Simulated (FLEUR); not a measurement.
# Magnetic state of Re/1 ML Fe on Re(0001), fcc site, 2 substrate layers from several starts, part 2 of 2

Does Re/1 ML Fe on Re(0001), fcc site, 2 substrate layers prefer parallel or opposed moments?

FLEUR MaX-R8.1; LDA (VWN); all-electron FLAPW film, Dirac cores, scalar-relativistic bands. The settings are cheaper than careful work needs.

So far. Step 4 (Start 3: no spin polarisation): It lies 89.7 meV a seeded atom over the first start. Step 5 (An attempt with other settings): Small spheres leave the sharp parts of the states to plane waves, which this Kmax can't hold, and cores leak out.

**7. Spin–orbit coupling, moments along z**

Spin–orbit coupling ties the spins to the lattice and lets orbital moments form.

A new self-consistent run of the start antiferro q=(0,1/2,0) +-, with the moments along z. The k list default-1 (kpts.xml, not shown) is a Γ-centred 6×3×1 mesh.

The input, inp.xml:

```
<?xml version="1.0" encoding="UTF-8" standalone="no"?>
<fleurInput fleurInputVersion="0.39">
   <comment>
      FeRe3
   </comment>
   <calculationSetup>
      <cutoffs Kmax="3.6" Gmax="10.8" GmaxXC="10.8" numbands="282"/>
      <scfLoop itmax="120" minDistance="0.00002" maxIterBroyd="15" imix="Anderson" alpha="0.03" precondParam="0.0" spinf="2.0" sdNocoIR="T"/>
      <coreElectrons ctail="T" frcor="F" kcrel="0" coretail_lmax="0"/>
      <xcFunctional name="vwn" relativisticCorrections="F"/>
      <magnetism jspins="2"/>
      <soc l_soc="T" theta="0.0" phi="0.0" spav="F"/>
      <expertModes spex="0" secvar="F"/>
      <geometryOptimization l_f="F" forcealpha="1.0" forcemix="BFGS" epsdisp="0.00001" epsforce="0.00001"/>
      <ldaU l_linMix="F" mixParam="0.05" spinf="1.0"/>
   </calculationSetup>
   <cell>
      <bzIntegration valenceElectrons="122.0" mode="gauss" fermiSmearingEnergy="0.00183747">
         <kPointListSelection listName="default-1"/>
         <xi:include xmlns:xi="http://www.w3.org/2001/XInclude" href="kpts.xml"> </xi:include>
      </bzIntegration>
      <xi:include xmlns:xi="http://www.w3.org/2001/XInclude" href="sym.xml"> </xi:include>
      <filmLattice scale="1.0" dVac="17.71" dTilda="20.21">
         <bravaisMatrixFilm>
            <row-1>    5.2171558847956803     0.0000000000000000</row-1>
            <row-2>   -5.2171558847956803     9.0363793100140111</row-2>
         </bravaisMatrixFilm>
         <vacuumEnergyParameters vacuum="1" spinUp="-.25" spinDown="-.25"/>
         <vacuumEnergyParameters vacuum="2" spinUp="-.25" spinDown="-.25"/>
      </filmLattice>
   </cell>
   <atomSpecies>
      <species name="Rhenium (Re)" element="Re" atomicNumber="75">
         <mtSphere radius="2.37" gridPoints="783" logIncrement="0.017"/>
         <atomicCutoffs lmax="8" lnonsphr="6"/>
         <electronConfig flipSpins="F">
            <coreConfig>(1s1/2) (2s1/2) (2p1/2) (2p3/2) (3s1/2) (3p1/2) (3p3/2) (4s1/2) (3d3/2) (3d5/2) (4p1/2) (4p3/2) (4d3/2) (4d5/2) (4f5/2) (4f7/2)</coreConfig>
            <valenceConfig>(5s1/2) (5p1/2) (5p3/2) (6s1/2) (5d3/2) (5d5/2)</valenceConfig>
            <stateOccupation state="(5d3/2)" spinUp="1.000000" spinDown="1.000000"/>
            <stateOccupation state="(5d5/2)" spinUp="1.500000" spinDown="1.500000"/>
         </electronConfig>
         <energyParameters s="6" p="6" d="5" f="5"/>
         <lo type="SCLO" l="0" n="5" eDeriv="0"/>
         <lo type="SCLO" l="1" n="5" eDeriv="0"/>
      </species>
      <species name="Iron (Fe) 2.800" element="Fe" atomicNumber="26">
         <mtSphere radius="2.37" gridPoints="783" logIncrement="0.016"/>
         <atomicCutoffs lmax="8" lnonsphr="6"/>
         <electronConfig flipSpins="F">
            <coreConfig>(1s1/2) (2s1/2) (2p1/2) (2p3/2)</coreConfig>
            <valenceConfig>(3s1/2) (3p1/2) (3p3/2) (4s1/2) (3d3/2) (3d5/2)</valenceConfig>
            <stateOccupation state="(3d3/2)" spinUp="1.4" spinDown="1.0"/>
            <stateOccupation state="(3d5/2)" spinUp="3.0" spinDown="0.6"/>
         </electronConfig>
         <energyParameters s="4" p="4" d="3" f="4"/>
         <lo type="SCLO" l="0" n="3" eDeriv="0"/>
         <lo type="SCLO" l="1" n="3" eDeriv="0"/>
      </species>
      <species name="Iron (Fe) -2.800" element="Fe" atomicNumber="26">
         <mtSphere radius="2.37" gridPoints="783" logIncrement="0.016"/>
         <atomicCutoffs lmax="8" lnonsphr="6"/>
         <electronConfig flipSpins="F">
            <coreConfig>(1s1/2) (2s1/2) (2p1/2) (2p3/2)</coreConfig>
            <valenceConfig>(3s1/2) (3p1/2) (3p3/2) (4s1/2) (3d3/2) (3d5/2)</valenceConfig>
            <stateOccupation state="(3d3/2)" spinUp="1.0" spinDown="1.4"/>
            <stateOccupation state="(3d5/2)" spinUp="0.6" spinDown="3.0"/>
         </electronConfig>
         <energyParameters s="4" p="4" d="3" f="4"/>
         <lo type="SCLO" l="0" n="3" eDeriv="0"/>
         <lo type="SCLO" l="1" n="3" eDeriv="0"/>
      </species>
   </atomSpecies>
   <atomGroups>
      <atomGroup species="Rhenium (Re)">
         <filmPos label="                   1">.0000000000 .0000000000 -6.0840633897</filmPos>
         <force calculate="T" relaxXYZ="TTT"/>
      </atomGroup>
      <atomGroup species="Rhenium (Re)">
         <filmPos label="                   2">.0000000000 1.000/2.000 -6.0840633897</filmPos>
         <force calculate="T" relaxXYZ="TTT"/>
      </atomGroup>
      <atomGroup species="Rhenium (Re)">
         <filmPos label="                   3">-1.000/3.000 1.000/6.000 -1.8716956545</filmPos>
         <force calculate="T" relaxXYZ="TTT"/>
      </atomGroup>
      <atomGroup species="Rhenium (Re)">
         <filmPos label="                   4">-1.000/3.000 -1.000/3.000 -1.8716956545</filmPos>
         <force calculate="T" relaxXYZ="TTT"/>
      </atomGroup>
      <atomGroup species="Iron (Fe) 2.800">
         <filmPos label="                   5">1.000/3.000 1.000/3.000 2.1061838676</filmPos>
         <force calculate="T" relaxXYZ="TTT"/>
      </atomGroup>
      <atomGroup species="Iron (Fe) -2.800">
         <filmPos label="                   6">1.000/3.000 -1.000/6.000 2.1061838676</filmPos>
         <force calculate="T" relaxXYZ="TTT"/>
      </atomGroup>
      <atomGroup species="Rhenium (Re)">
         <filmPos label="                   7">.0000000000 .0000000000 6.0840633897</filmPos>
         <force calculate="T" relaxXYZ="TTT"/>
      </atomGroup>
      <atomGroup species="Rhenium (Re)">
         <filmPos label="                   8">.0000000000 1.000/2.000 6.0840633897</filmPos>
         <force calculate="T" relaxXYZ="TTT"/>
      </atomGroup>
   </atomGroups>
   <output dos="F" band="F" slice="F">
      <bandDOS minEnergy="-.5*Htr" maxEnergy="0.5*Htr" sigma="0.015" storeEVData="T"/>
      <plotting iplot="0" polar="F">
         <plot TwoD="T" vec1="  1.0  0.0  0.0" vec2="  0.0  1.0  0.0" vec3="  0.0  0.0  1.0" zero="  0.0  0.0 -0.5" file="plot"/>
      </plotting>
      <moessbauerParams electricFieldGradient="F" isomerShift="F" coreHyperfine="F" valenceHyperfine="F"/>
   </output>
</fleurInput>
```

The input, crystal.txt:

```
FeRe3
&input film=T cartesian=F /
2.76080000000  0.00000000000  0.00000000000
-2.76080000000  4.78184600000  0.00000000000
0.00000000000  0.00000000000  1.00000000000
1.8897261246
1.0 1.0 1.0

8
75 0.00000000000  0.00000000000  -6.08406338973
75 0.00000000000  0.50000000000  -6.08406338973
75 0.66666650000  0.16666650000  -1.87169565451
75 0.66666650000  0.66666650000  -1.87169565451
26 0.33333350000  0.33333350000  2.10618386761 : 2.800
26 0.33333350000  0.83333350000  2.10618386761 : -2.800
75 0.00000000000  0.00000000000  6.08406338973
75 0.00000000000  0.50000000000  6.08406338973

&soc 0.0000000 0.0000000 /
&kpt div1=6 div2=3 div3=1 gamma=T /
```

Run with:

```bash
OMP_NUM_THREADS=1 inpgen -f crystal.txt > inpgen.log  # inp.xml is then edited as shown
OMP_NUM_THREADS=1 mpirun -n 4 fleur_MPI > fleur.log
```

It took 17 min on 4 MPI ranks of Intel Xeon 6975P-C (Granite Rapids), shared host; peak memory 1.9 GiB; 70 min of CPU time.

Spin moment in the muffin-tin sphere by atom:

```
atom  spin moment in the muffin-tin sphere (μB)
 Re1                                       0.03
 Re2                                      -0.03
 Re3                                      -0.03
 Re4                                       0.03
 Fe5                                       1.81
 Fe6                                      -1.81
 Re7                                      -0.01
 Re8                                       0.01
```

Numbers from this step:

* free energy: -2797108.1464 eV
* program's band gap on this mesh (in a metal only a level spacing): 0 eV
* magnetization: 0 μB
* final state: antiferromagnetic
* orbital moment along the spin: 0.07528 μB

Orbital moment in the sphere, along the spin axis by atom:

```
atom  orbital moment in the sphere, along the spin axis (μB)
 Re1                                                  0.0003
 Re2                                                 -0.0003
 Re3                                                 -0.0041
 Re4                                                  0.0041
 Fe5                                                  0.0753
 Fe6                                                 -0.0753
 Re7                                                 -0.0084
 Re8                                                  0.0084
```

**8. Outcome**

| Property | Result |
| --- | --- |
| lowest state found | antiferromagnetic (typed antiferro q=(0,1/2,0) +-) |
| largest site spin moment | 1.82 μB |
| next finished state | ferromagnetic, with opposed induced moments, 11.6 meV a seeded atom higher |
| energy gained by spin polarisation | 101 meV a seeded atom |
| orbital moment on the atom of largest spin, along its spin (spin–orbit run) | 0.0753 μB |

**Reading.** The lowest state found is antiferromagnetic, reached from the start antiferro q=(0,1/2,0) +-, with moments up to 1.82 μB. The next finished state costs 12 meV a seeded atom. Forming the largest moments gains far more than ordering them, so they should outlast the ordering temperature. The orbital moment is parallel to the spin. This is the lowest of 3 finished starts, no proof of the ground state. The smearing is not Fermi–Dirac, so its width is no temperature. Core electrons leak out of the spheres (0.031 e), which costs some accuracy. A substrate of 2 unrelaxed layers is a model; thickness and relaxation can move these numbers.

[Logs and program files are shortened in this print: banners, set-up blocks, solver, clock and traceback lines can be left out without a mark of their own.]

[Logs are printed without paths, hosts, clocks, repeated set-up lines and the standing remarks that a program may print on its own settings, such as how far it seeks lower states.]

[Hosts, paths, dates, database ids (printed as entryN), source tags and the programs' standing remarks are cut or masked in the printed files.]

[Where a cell is said to come from a database of computed structures, the database is the Materials Project.]
